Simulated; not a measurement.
Computed results, one entry a study.

```
Stretching the linear B chain
1.0
     7.50000    0.00000    0.00000
     0.00000    7.50000    0.00000
     0.00000    0.00000    1.53877
B
1
Direct
  0.50000 0.50000 0.00000
# method: DFT LDA, plane waves, PAW; relaxation of a chain's period (and 2 further levels or steps)
# program: unnamed code
# settings of one run: cutoff 420 eV, 1×1×52 k-mesh, Fermi-Dirac occupations, smearing width 0.05 eV, collinear spin, starting moments 0.3 μB
# cost: 11 runs, 86 s in all on 4 threads of Arm Neoverse V1, shared host (the runs of this entry)
# notes: Values taken over the cell’s volume include its vacuum. The program’s warnings: filled band counts differ across k points and seeded moment not kept. The lead’s cell of one atom keeps the chain straight and evenly spaced; a zigzag or dimerised form may lie lower.
# relaxed cell length: 1.539 Å
# conductance at period × 0.88: 2.00 G₀
# conductance at period × 1.0: 2.00 G₀
# conductance at period × 1.13: 2.00 G₀
# conductance at period × 1.3: 2.00 G₀
# absolute moment at period × 0.88: 0 μB
# absolute moment at period × 1.0: 0 μB
# absolute moment at period × 1.3: 0 μB
```

[Logs are printed without paths, hosts, clocks, repeated set-up lines and the standing remarks that a program may print on its own settings, such as how far it seeks lower states.]

[Hosts, paths, dates, database ids (printed as entryN), source tags and the programs' standing remarks are cut or masked in the printed files.]
